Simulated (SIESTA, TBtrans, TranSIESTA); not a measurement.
# Al(111) with the stacking steps - - - -: electron transport, part 3 of 3

A study of how the conductance of Al(111) with the stacking steps - - - - changes with the level of theory. The current runs along the third cell vector; the first and last atoms are layers of the leads.

SIESTA 5.4.2, TranSIESTA 5.4.2 and TBtrans 5.4.2; PBE, numerical atomic orbitals (DZP), PseudoDojo norm-conserving files converted to PSML; other levels are named step by step (the session's first sound run).

So far, transmission at the Fermi level: step 4 (transmission at zero bias, case PBE, DZP) 1.03; step 8 (case basis SZ) 0.937.

## Step 9: The junction at zero bias, case basis DZ

This step: PBE, numerical atomic orbitals (DZ), PseudoDojo norm-conserving files converted to PSML; open system by non-equilibrium Green functions (TranSIESTA 5.4.2).

Changed here: basis DZ. A smaller basis is cheaper as a rule and a larger one more complete; the conductance shows what that is worth. The electrode was run again at this level first.

Contents of DEV.fdf:

```
SystemLabel DEV
NumberOfAtoms 17
NumberOfSpecies 1
%block ChemicalSpeciesLabel
  1 13 Al
%endblock ChemicalSpeciesLabel
LatticeConstant 1.0 Ang
%block LatticeVectors
  2.856711 0.000000 0.000000
  1.428356 2.473985 0.000000
  0.000000 0.000000 39.652416
%endblock LatticeVectors
AtomicCoordinatesFormat Ang
%block AtomicCoordinatesAndAtomicSpecies
  0.000000 0.000000 1.166248 1
  1.428356 0.824662 3.498743 1
  2.856711 1.649323 5.831238 1
  0.000000 0.000000 8.163733 1
  1.428356 0.824662 10.496228 1
  2.856711 1.649323 12.828723 1
  1.428356 0.824662 15.161218 1
  0.000000 0.000000 17.493713 1
  2.856711 1.649323 19.826208 1
  1.428356 0.824662 22.158703 1
  2.856711 1.649323 24.491198 1
  0.000000 0.000000 26.823694 1
  1.428356 0.824662 29.156189 1
  2.856711 1.649323 31.488684 1
  0.000000 0.000000 33.821179 1
  1.428356 0.824662 36.153674 1
  2.856711 1.649323 38.486169 1
%endblock AtomicCoordinatesAndAtomicSpecies
XC.Functional GGA
XC.Authors PBE
PAO.BasisSize DZ
PAO.EnergyShift 0.01 Ry
PAO.SplitNorm 0.15
Mesh.Cutoff 250 Ry
ElectronicTemperature 300 K
Spin non-polarized
MaxSCFIterations 200
SCF.MustConverge true
SCF.DM.Tolerance 0.002
SCF.H.Tolerance 0.03 eV
TS.SCF.DM.Tolerance 0.0001
TS.SCF.H.Tolerance 2.205e-04 Ry
SCF.Mixer.Method Pulay
SCF.Mixer.Weight 0.05
SCF.Mixer.History 10
WriteMullikenPop 1
%block kgrid.MonkhorstPack
  10 0 0 0.0
  0 10 0 0.0
  0 0 2 0.0
%endblock kgrid.MonkhorstPack
%block TS.Elecs
  Left
  Right
%endblock TS.Elecs
%block TS.Elec.Left
  HS ELEC.TSHS
  DM-init bulk
  chemical-potential Left
  semi-inf-direction -A3
  electrode-position 1
  bulk true
  Eta 0.0001 eV
  Out-of-core true
  tbt.Out-of-core false
%endblock TS.Elec.Left
%block TS.Elec.Right
  HS ELEC.TSHS
  DM-init bulk
  chemical-potential Right
  semi-inf-direction +A3
  electrode-position end -1
  bulk true
  Eta 0.0001 eV
  Out-of-core true
  tbt.Out-of-core false
%endblock TS.Elec.Right
%block TS.ChemPots
  Left
  Right
%endblock TS.ChemPots
%block TS.ChemPot.Left
  mu V/2
  contour.eq
    begin
      C-Left
      T-Left
    end
%endblock TS.ChemPot.Left
%block TS.Contour.C-Left
  part circle
  from -30.0 eV + V/2 to -10 kT + V/2
  points 25
  method g-legendre
%endblock TS.Contour.C-Left
%block TS.Contour.T-Left
  part tail
  from prev to inf
  points 10
  method g-fermi
%endblock TS.Contour.T-Left
%block TS.ChemPot.Right
  mu -V/2
  contour.eq
    begin
      C-Right
      T-Right
    end
%endblock TS.ChemPot.Right
%block TS.Contour.C-Right
  part circle
  from -30.0 eV - V/2 to -10 kT - V/2
  points 25
  method g-legendre
%endblock TS.Contour.C-Right
%block TS.Contour.T-Right
  part tail
  from prev to inf
  points 10
  method g-fermi
%endblock TS.Contour.T-Right
TS.Elecs.Neglect.Principal true
TS.Contours.Eq.Pole 2.5 eV
%block TS.Contours.nEq
  neq
%endblock TS.Contours.nEq
%block TS.Contour.nEq.neq
  part line
  from -|V|/2 - 5 kT to |V|/2 + 5 kT
  delta 0.02 eV
  method mid-rule
%endblock TS.Contour.nEq.neq
Diag.ParallelOverK true
SaveElectrostaticPotential true
DM.UseSaveDM true
SolutionMethod transiesta
TS.Voltage 0 eV
TS.SCF.dQ.Converge false
TS.Contours.nEq.Eta 0.005 eV
```

Command:

```
$ OMP_NUM_THREADS=1 mpirun -n 4 siesta DEV.fdf > dz.scf0.out
```

Log:

```text
[...]
initatomlists: Number of atoms, orbitals, and projectors:     17   136   306
siesta: k-grid: Number of k-points = 116
ts: Voltage                                         =    0.0000 Volts
Attempting to read DM, EDM from TSDE file... Failed...
Attempting to read DM from file... Failed...
InitMesh: MESH = 24 x 24 x 384 = 221184
[...]
iscf     Eharris(eV)        E_KS(eV)     FreeEng(eV)     dDmax    Ef(eV) dHmax(eV)
[...]
ts-scf:   28    -1273.186308    -1273.186405    -1273.186405  0.000177 -4.374154  0.003691
[...]
ts-scf:   30    -1273.185055    -1273.186683    -1273.186683  0.000178 -4.374154  0.002226
ts-q:    33.170     9.179    -0.166     9.179    -0.181  0.186E-02
ts-scf:   31    -1273.185764    -1273.186227    -1273.186227  0.000021 -4.374154  0.000728
[...]
SCF Convergence by DM+H criterion
max |DM_out - DM_in|         :     0.0000207653
max |H_out - H_in|      (eV) :     0.0007282403
     Q(TS) - Q(dev)          :     0.0018608602
SCF cycle converged after 31 iterations
Total charge                  [Q]  :     51.00186
Excess charge                [dQ]  :  1.86086E-03
siesta:         Total =   -1064.638783
siesta:         Fermi =      -4.374154
Job completed
```

Elapsed: 59 s, on 4 MPI ranks of Arm Neoverse V1, shared host; peak memory 0.79 GiB.

The open region is not held to a fixed charge; it ends 0.0019 electron over neutrality, which is small.

## Step 10: T(E) at 0 V, case basis DZ

This step: PBE, numerical atomic orbitals (DZ), PseudoDojo norm-conserving files converted to PSML; open system by non-equilibrium Green functions (TBtrans 5.4.2).

Contents of TBT.fdf:

```
TS.Voltage 0 eV
%block TBT.k
  18 0 0 0.0
  0 18 0 0.0
  0 0 1 0.0
%endblock TBT.k
%block TBT.Contour.line
  from -1.02 eV to 1.02 eV
  delta 0.04 eV
  method mid-rule
%endblock TBT.Contour.line
TBT.T.Bulk true
TBT.DOS.Gf true
TBT.T.Eig 0
TBT.Elecs.Eta 0.0001 eV
%include DEV.fdf
```

Command:

```
$ OMP_NUM_THREADS=1 mpirun -n 4 tbtrans TBT.fdf > dz.tbt0.out
```

Log:

```text
[set-up: chosen lines alone; mixer, timer, moment and ruler lines and repeats of a warning are left out throughout]
                           *  WELCOME TO TBtrans  *
reinit: Reading from file TBT.fdf
reinit: System Label: DEV
tbt: Number of transport k-points = 164
tbt: Electronic temperature (reference)             =  300.0000 K
tbt: No applied bias
tbt:           >> Electrodes <<
tbt: >> Left
tbt:   Chemical shift                               =    0.000000 eV
tbt:   Electronic temperature                       =  300.000000 K
[...]
Overlap          :  S(20,3916)|@R=2 =   0.00
 Right principal cell is extending out with 54 elements:
    Atom 1 connects with atom 3
    Orbital 4 connects with orbital 20
    Hamiltonian value: |H(4,6044)|@R=-2 =  0.399E-07 eV
    Overlap          :  S(4,6044)|@R=-2 =   0.00
Region (11): [A]-device
  [ 4 -- 14 ]
  [ 1 -- 3 ]
  [ 4 -- 7 ]
  [ 15 -- 17 ]
  [ 11 -- 14 ]
Region (4): [TRI] device region
tbt: [memory] sum of electrode and sparse: 3.619 MB
tbt: Estimated file size of DEV.TBT.nc: 4.445 MB
[...]
Currents (ensure entire Fermi function window):
Left -> Right, V [V] / I [A]:  0.00000     V /  0.00000     A
Left -> Right, V [V] / P [W]:  0.00000     V /  0.00000     W
```

The job ended after 9.6 s (4 MPI ranks; peak memory 0.19 GiB).

One spin. Table of transmission by energy, zero at the Fermi level:

```csv
energy (eV),transmission
-1.000,0.863
-0.920,0.905
-0.800,0.929
-0.720,0.924
-0.600,0.952
-0.520,0.949
-0.440,0.945
-0.320,1.02
-0.240,1.06
-0.160,1.06
-0.120,1.07
-0.040,1.06
0.000,1.06
0.040,1.06
0.160,1.09
0.240,1.15
0.320,1.22
0.440,1.23
0.520,1.22
0.600,1.18
0.720,1.21
0.800,1.26
0.920,1.31
1.000,1.31
```

The conductance is 1.06 G0, 1.1 % over that of the case PBE, DZP. Per area that is a resistance of 8.6e-4 Ω µm², or 0.185 fΩ m² once the contact resistance of the lead's 1.353 channels (thermal mean) is taken off.

## Step 11: Self-consistent junction, 0 V, case periodic cell

This step: PBE, numerical atomic orbitals (DZP), PseudoDojo norm-conserving files converted to PSML; periodic run of the junction (SIESTA 5.4.2).

Changed here: periodic cell. A periodic run needs no contour and no self-energies in its cycle; at zero bias it agrees with the open one where the leads screen well.

DEV.fdf: that of step 9 with these lines changed.

```diff
@@ -34,3 +34,3 @@
 XC.Authors PBE
-PAO.BasisSize DZ
+PAO.BasisSize DZP
 PAO.EnergyShift 0.01 Ry
@@ -42,6 +42,4 @@
 SCF.MustConverge true
-SCF.DM.Tolerance 0.002
-SCF.H.Tolerance 0.03 eV
-TS.SCF.DM.Tolerance 0.0001
-TS.SCF.H.Tolerance 2.205e-04 Ry
+SCF.DM.Tolerance 0.0001
+SCF.H.Tolerance 0.001 eV
 SCF.Mixer.Method Pulay
@@ -139,5 +137,3 @@
 DM.UseSaveDM true
-SolutionMethod transiesta
-TS.Voltage 0 eV
-TS.SCF.dQ.Converge false
-TS.Contours.nEq.Eta 0.005 eV
+SolutionMethod diagon
+TS.HS.Save true
```

Command:

```
$ OMP_NUM_THREADS=1 mpirun -n 4 siesta DEV.fdf > periodic.scf0.out
```

Log:

```text
[...]
initatomlists: Number of atoms, orbitals, and projectors:     17   221   306
siesta: k-grid: Number of k-points = 116
Attempting to read DM from file... Failed...
InitMesh: MESH = 24 x 24 x 384 = 221184
[...]
iscf     Eharris(eV)        E_KS(eV)     FreeEng(eV)     dDmax    Ef(eV) dHmax(eV)
[...]
scf:   12    -1070.547967    -1070.548353    -1070.568050  0.000454 -4.585456  0.019483
   scf:   13    -1070.548368    -1070.548362    -1070.568054  0.000017 -4.585445  0.002034
   scf:   14    -1070.548363    -1070.548362    -1070.568055  0.000010 -4.585461  0.001371
   scf:   15    -1070.548361    -1070.548362    -1070.568055  0.000032 -4.585491  0.000888
[...]
SCF Convergence by DM+H criterion
max |DM_out - DM_in|         :     0.0000319166
max |H_out - H_in|      (eV) :     0.0008882412
SCF cycle converged after 15 iterations
siesta:         Total =   -1070.548362
siesta:         Fermi =      -4.585491
Job completed
```

It took 65 s on 4 MPI ranks; peak memory 1.1 GiB.

Counted from each run's Fermi level, the end layer's on-site energies lie 0.0028 eV from those of the bulk electrode, a small step on average.

## Step 12: T(E) at 0 V, case periodic cell

This step: PBE, numerical atomic orbitals (DZP), PseudoDojo norm-conserving files converted to PSML; Hamiltonian of the periodic cell between leads' self-energies (TBtrans 5.4.2).

TBT.fdf: that of step 10 with these lines changed.

```diff
@@ -1,2 +1,3 @@
 TS.Voltage 0 eV
+TBT.HS DEV.TSHS
 %block TBT.k
```

Command:

```
$ OMP_NUM_THREADS=1 mpirun -n 4 tbtrans TBT.fdf > periodic.tbt0.out
```

Log:

```text
[set-up: chosen lines alone; mixer, timer, moment and ruler lines and repeats of a warning are left out throughout]
                           *  WELCOME TO TBtrans  *
reinit: Reading from file TBT.fdf
reinit: System Label: DEV
tbt: Number of transport k-points = 164
tbt: Electronic temperature (reference)             =  300.0000 K
tbt: No applied bias
tbt:           >> Electrodes <<
tbt: >> Left
tbt:   Chemical shift                               =    0.000000 eV
tbt:   Electronic temperature                       =  300.000000 K
[...]
Overlap          :  S(37,6368)|@R=2 =   0.00
 Right principal cell is extending out with 384 elements:
    Atom 1 connects with atom 3
    Orbital 11 connects with orbital 37
    Hamiltonian value: |H(11,9826)|@R=-2 =  0.108E-06 eV
    Overlap          :  S(11,9826)|@R=-2 =   0.00
Region (11): [A]-device
  [ 4 -- 14 ]
  [ 1 -- 3 ]
  [ 4 -- 7 ]
  [ 15 -- 17 ]
  [ 11 -- 14 ]
Region (4): [TRI] device region
tbt: [memory] sum of electrode and sparse: 12.095 MB
tbt: Estimated file size of DEV.TBT.nc: 7.158 MB
[...]
Currents (ensure entire Fermi function window):
Left -> Right, V [V] / I [A]:  0.00000     V /  0.00000     A
Left -> Right, V [V] / P [W]:  0.00000     V /  0.00000     W
```

The job ended after 31 s (4 MPI ranks; peak memory 0.25 GiB).

One spin. Table of transmission by energy, zero at the Fermi level:

```
energy (eV)  transmission
     -1.000         0.890
     -0.960         0.905
     -0.880         0.942
     -0.840         0.954
     -0.800         0.972
     -0.720          1.02
     -0.680          1.01
     -0.640         0.974
     -0.560         0.968
     -0.520         0.969
     -0.440         0.992
     -0.400          1.01
     -0.360         0.992
     -0.280         0.998
     -0.240          1.01
     -0.200          1.02
     -0.120          1.07
     -0.080          1.08
     -0.040          1.07
      0.000          1.03
      0.040          1.04
      0.080          1.08
      0.120          1.11
      0.200          1.13
      0.240          1.15
      0.280          1.18
      0.360          1.23
      0.400          1.22
      0.440          1.26
      0.520          1.23
      0.560          1.23
      0.640          1.23
      0.680          1.21
      0.720          1.20
      0.800          1.27
      0.840          1.28
      0.880          1.29
      0.960          1.26
      1.000          1.25
```

The conductance is 1.05 G0, within 0.5 % of that of the case PBE, DZP. Per area that is a resistance of 8.7e-4 Ω µm², or 0.183 fΩ m² once the contact resistance of the lead's 1.330 channels (thermal mean) is taken off.

## Step 13: Levels compared

This step: transmission of one junction over levels of basis, functional and code, with cost (SIESTA post-processed).

The levels are set side by side. They share one geometry, unless a row names other leads, so they differ by the settings that each row names.

Times from shared hosts; unsound rungs are left out. Ladder, by row:

```
        level  program  T at E_F, sum over listed spins  conductance (G0)  r.m.s. of T(E) from the first row  core-minutes, all zero-bias steps
     PBE, DZP  TBtrans                            1.026              1.05                                  0                              15.16
     basis SZ  TBtrans                           0.9367            0.9353                             0.1496                               1.34
     basis DZ  TBtrans                            1.062             1.062                            0.03328                               4.83
periodic cell  TBtrans                            1.027              1.05                           0.001809                               7.06
```

1e-10 stands for smaller values and for energies where a level's lead has no channel. Table of transmission by energy, zero at the Fermi level:

| energy (eV) | PBE, DZP | basis SZ | basis DZ | periodic cell |
| --- | --- | --- | --- | --- |
| -1.000 | 0.889 | 0.766 | 0.863 | 0.890 |
| -0.920 | 0.926 | 0.803 | 0.905 | 0.928 |
| -0.800 | 0.971 | 0.827 | 0.929 | 0.972 |
| -0.720 | 1.02 | 0.800 | 0.924 | 1.02 |
| -0.680 | 1.01 | 0.806 | 0.964 | 1.01 |
| -0.600 | 0.986 | 0.818 | 0.952 | 0.984 |
| -0.520 | 0.967 | 0.819 | 0.949 | 0.969 |
| -0.400 | 1.01 | 0.852 | 0.960 | 1.01 |
| -0.280 | 0.996 | 0.910 | 1.04 | 0.998 |
| -0.200 | 1.02 | 0.918 | 1.06 | 1.02 |
| -0.120 | 1.07 | 0.924 | 1.07 | 1.07 |
| -0.080 | 1.08 | 0.948 | 1.07 | 1.08 |
| 0.000 | 1.03 | 0.937 | 1.06 | 1.03 |
| 0.120 | 1.10 | 0.960 | 1.07 | 1.11 |
| 0.200 | 1.13 | 0.961 | 1.12 | 1.13 |
| 0.280 | 1.18 | 0.996 | 1.20 | 1.18 |
| 0.400 | 1.22 | 1.05 | 1.21 | 1.22 |
| 0.440 | 1.26 | 1.06 | 1.23 | 1.26 |
| 0.520 | 1.24 | 1.06 | 1.22 | 1.23 |
| 0.600 | 1.23 | 1.07 | 1.18 | 1.23 |
| 0.680 | 1.21 | 1.09 | 1.19 | 1.21 |
| 0.800 | 1.27 | 1.12 | 1.26 | 1.27 |
| 0.880 | 1.29 | 1.15 | 1.30 | 1.29 |
| 0.920 | 1.28 | 1.15 | 1.31 | 1.29 |
| 1.000 | 1.25 | 1.17 | 1.31 | 1.25 |

## Step 14: Self-consistent junction, 0 V: xc = "PBEsol"

This step: PBEsol, numerical atomic orbitals (DZP), PseudoDojo norm-conserving files converted to PSML; open system by non-equilibrium Green functions (TranSIESTA 5.4.2).

Changed here: functional PBEsol. The functional moves the levels of the channel against the Fermi level. The pseudopotentials stay those of the first functional, a mismatch that the program tolerates. The electrode was run again at this level first.

DEV.fdf: that of step 11 with these lines changed.

```diff
@@ -33,3 +33,3 @@
 XC.Functional GGA
-XC.Authors PBE
+XC.Authors PBEsol
 PAO.BasisSize DZP
@@ -42,4 +42,6 @@
 SCF.MustConverge true
-SCF.DM.Tolerance 0.0001
-SCF.H.Tolerance 0.001 eV
+SCF.DM.Tolerance 0.002
+SCF.H.Tolerance 0.03 eV
+TS.SCF.DM.Tolerance 0.0001
+TS.SCF.H.Tolerance 2.205e-04 Ry
 SCF.Mixer.Method Pulay
@@ -137,3 +139,5 @@
 DM.UseSaveDM true
-SolutionMethod diagon
-TS.HS.Save true
+SolutionMethod transiesta
+TS.Voltage 0 eV
+TS.SCF.dQ.Converge false
+TS.Contours.nEq.Eta 0.005 eV
```

Command:

```
$ OMP_NUM_THREADS=1 mpirun -n 4 siesta DEV.fdf > dzp.v0.scf0.out
```

Log:

```text
[...]
initatomlists: Number of atoms, orbitals, and projectors:     17   221   306
siesta: k-grid: Number of k-points = 116
ts: Voltage                                         =    0.0000 Volts
Attempting to read DM, EDM from TSDE file... Failed...
Attempting to read DM from file... Failed...
InitMesh: MESH = 24 x 24 x 384 = 221184
[...]
iscf     Eharris(eV)        E_KS(eV)     FreeEng(eV)     dDmax    Ef(eV) dHmax(eV)
[...]
ts-scf:   24    -1261.442137    -1261.450104    -1261.450104  0.000191 -4.914903  0.042938
[...]
ts-scf:   26    -1261.459149    -1261.457520    -1261.457520  0.000054 -4.914903  0.007273
ts-q:    32.017     8.025     0.982     8.025     0.977  0.766E-03
ts-scf:   27    -1261.459543    -1261.458520    -1261.458520  0.000045 -4.914903  0.001500
[...]
SCF Convergence by DM+H criterion
max |DM_out - DM_in|         :     0.0000451050
max |H_out - H_in|      (eV) :     0.0014998827
     Q(TS) - Q(dev)          :     0.0007663227
SCF cycle converged after 27 iterations
Total charge                  [Q]  :     51.00077
Excess charge                [dQ]  :  7.66323E-04
siesta:         Total =   -1069.518561
siesta:         Fermi =      -4.914903
Job completed
```

Run time: 3.1 min. Hardware: 4 MPI ranks; peak memory 1.1 GiB.

The open region is not held to a fixed charge; it ends 7.7e-4 electron over neutrality, which is small.

## Step 15: T(E) at 0 V: xc = "PBEsol"

This step: PBEsol, numerical atomic orbitals (DZP), PseudoDojo norm-conserving files converted to PSML; open system by non-equilibrium Green functions (TBtrans 5.4.2).

TBT.fdf: that of step 12 with these lines changed.

```diff
@@ -1,3 +1,2 @@
 TS.Voltage 0 eV
-TBT.HS DEV.TSHS
 %block TBT.k
```

Command:

```
$ OMP_NUM_THREADS=1 mpirun -n 4 tbtrans TBT.fdf > dzp.v0.tbt0.out
```

Log:

```text
[set-up: chosen lines alone; mixer, timer, moment and ruler lines and repeats of a warning are left out throughout]
                           *  WELCOME TO TBtrans  *
reinit: Reading from file TBT.fdf
reinit: System Label: DEV
tbt: Number of transport k-points = 164
tbt: Electronic temperature (reference)             =  300.0000 K
tbt: No applied bias
tbt:           >> Electrodes <<
tbt: >> Left
tbt:   Chemical shift                               =    0.000000 eV
tbt:   Electronic temperature                       =  300.000000 K
[...]
Overlap          :  S(37,6368)|@R=2 =   0.00
 Right principal cell is extending out with 384 elements:
    Atom 1 connects with atom 3
    Orbital 11 connects with orbital 37
    Hamiltonian value: |H(11,9826)|@R=-2 =  0.696E-07 eV
    Overlap          :  S(11,9826)|@R=-2 =   0.00
Region (11): [A]-device
  [ 4 -- 14 ]
  [ 1 -- 3 ]
  [ 4 -- 7 ]
  [ 15 -- 17 ]
  [ 11 -- 14 ]
Region (4): [TRI] device region
tbt: [memory] sum of electrode and sparse: 12.095 MB
tbt: Estimated file size of DEV.TBT.nc: 7.158 MB
[...]
Currents (ensure entire Fermi function window):
Left -> Right, V [V] / I [A]:  0.00000     V /  0.00000     A
Left -> Right, V [V] / P [W]:  0.00000     V /  0.00000     W
```

Run time: 30 s. Hardware: 4 MPI ranks; peak memory 0.25 GiB.

One spin. Transmission against energy, zero at the Fermi level:

```csv
energy (eV),transmission
-1.000,0.895
-0.920,0.930
-0.800,0.976
-0.720,1.03
-0.600,0.990
-0.520,0.971
-0.440,0.991
-0.320,0.983
-0.240,1.01
-0.160,1.04
-0.080,1.09
-0.040,1.07
0.000,1.03
0.040,1.04
0.160,1.12
0.240,1.15
0.320,1.20
0.440,1.27
0.520,1.24
0.600,1.24
0.720,1.20
0.800,1.27
0.880,1.29
0.920,1.29
1.000,1.26
```

The conductance is 1.05 G0, within 0.5 % of that of the case PBE, DZP. Per area that is a resistance of 8.7e-4 Ω µm², or 0.181 fΩ m² once the contact resistance of the lead's 1.330 channels (thermal mean) is taken off.

## Step 16: What came out

```json
{
  "conductance, PBE, DZP": "1.05 G₀",
  "conductance, basis SZ": "0.935 G₀",
  "conductance, basis DZ": "1.06 G₀",
  "conductance, periodic cell": "1.05 G₀",
  "conductance, functional PBEsol": "1.05 G₀"
}
```

What this shows: The conductance is 1.05 G0 by PBE, DZP and spans 0.935 (basis SZ) to 1.06 G0 (basis DZ) over the 4 levels of the ladder counted here; side tests aren't counted. So the choice hardly matters here. In the case PBE, DZP the junction passes 79 % of what the lead's channels allow. Among rungs that give a conductance the cost spans 1.3 to 15 core-minutes on shared hosts, where costs within about 30 % count as alike and the number of cycles enters too; among the ladder's rungs the cheapest within 10 % of the conductance by PBE, DZP is basis DZ, a match at the Fermi level that need not hold over the whole curve. The geometry stands as built, unrelaxed. The transverse mesh and the energy step were not refined, so the conductance is not shown to be converged. TranSIESTA warns that the electrodes have fewer than the 20 k-points along the current that it recommends. Of the session's 19 records, 5 are not shown: repeated electrode runs and relaxations, cycles of the same form as earlier ones, some side tests of settings, or summaries that rest on unsound runs.

[Logs are printed without paths, hosts, clocks, repeated set-up lines and the standing remarks that a program may print on its own settings, such as how far it seeks lower states.]

[Hosts, paths, dates, database ids (printed as entryN), source tags and the programs' standing remarks are cut or masked in the printed files.]

[The hand estimate by Mott's formula is printed only where it lies within 25 % of the full integral.]
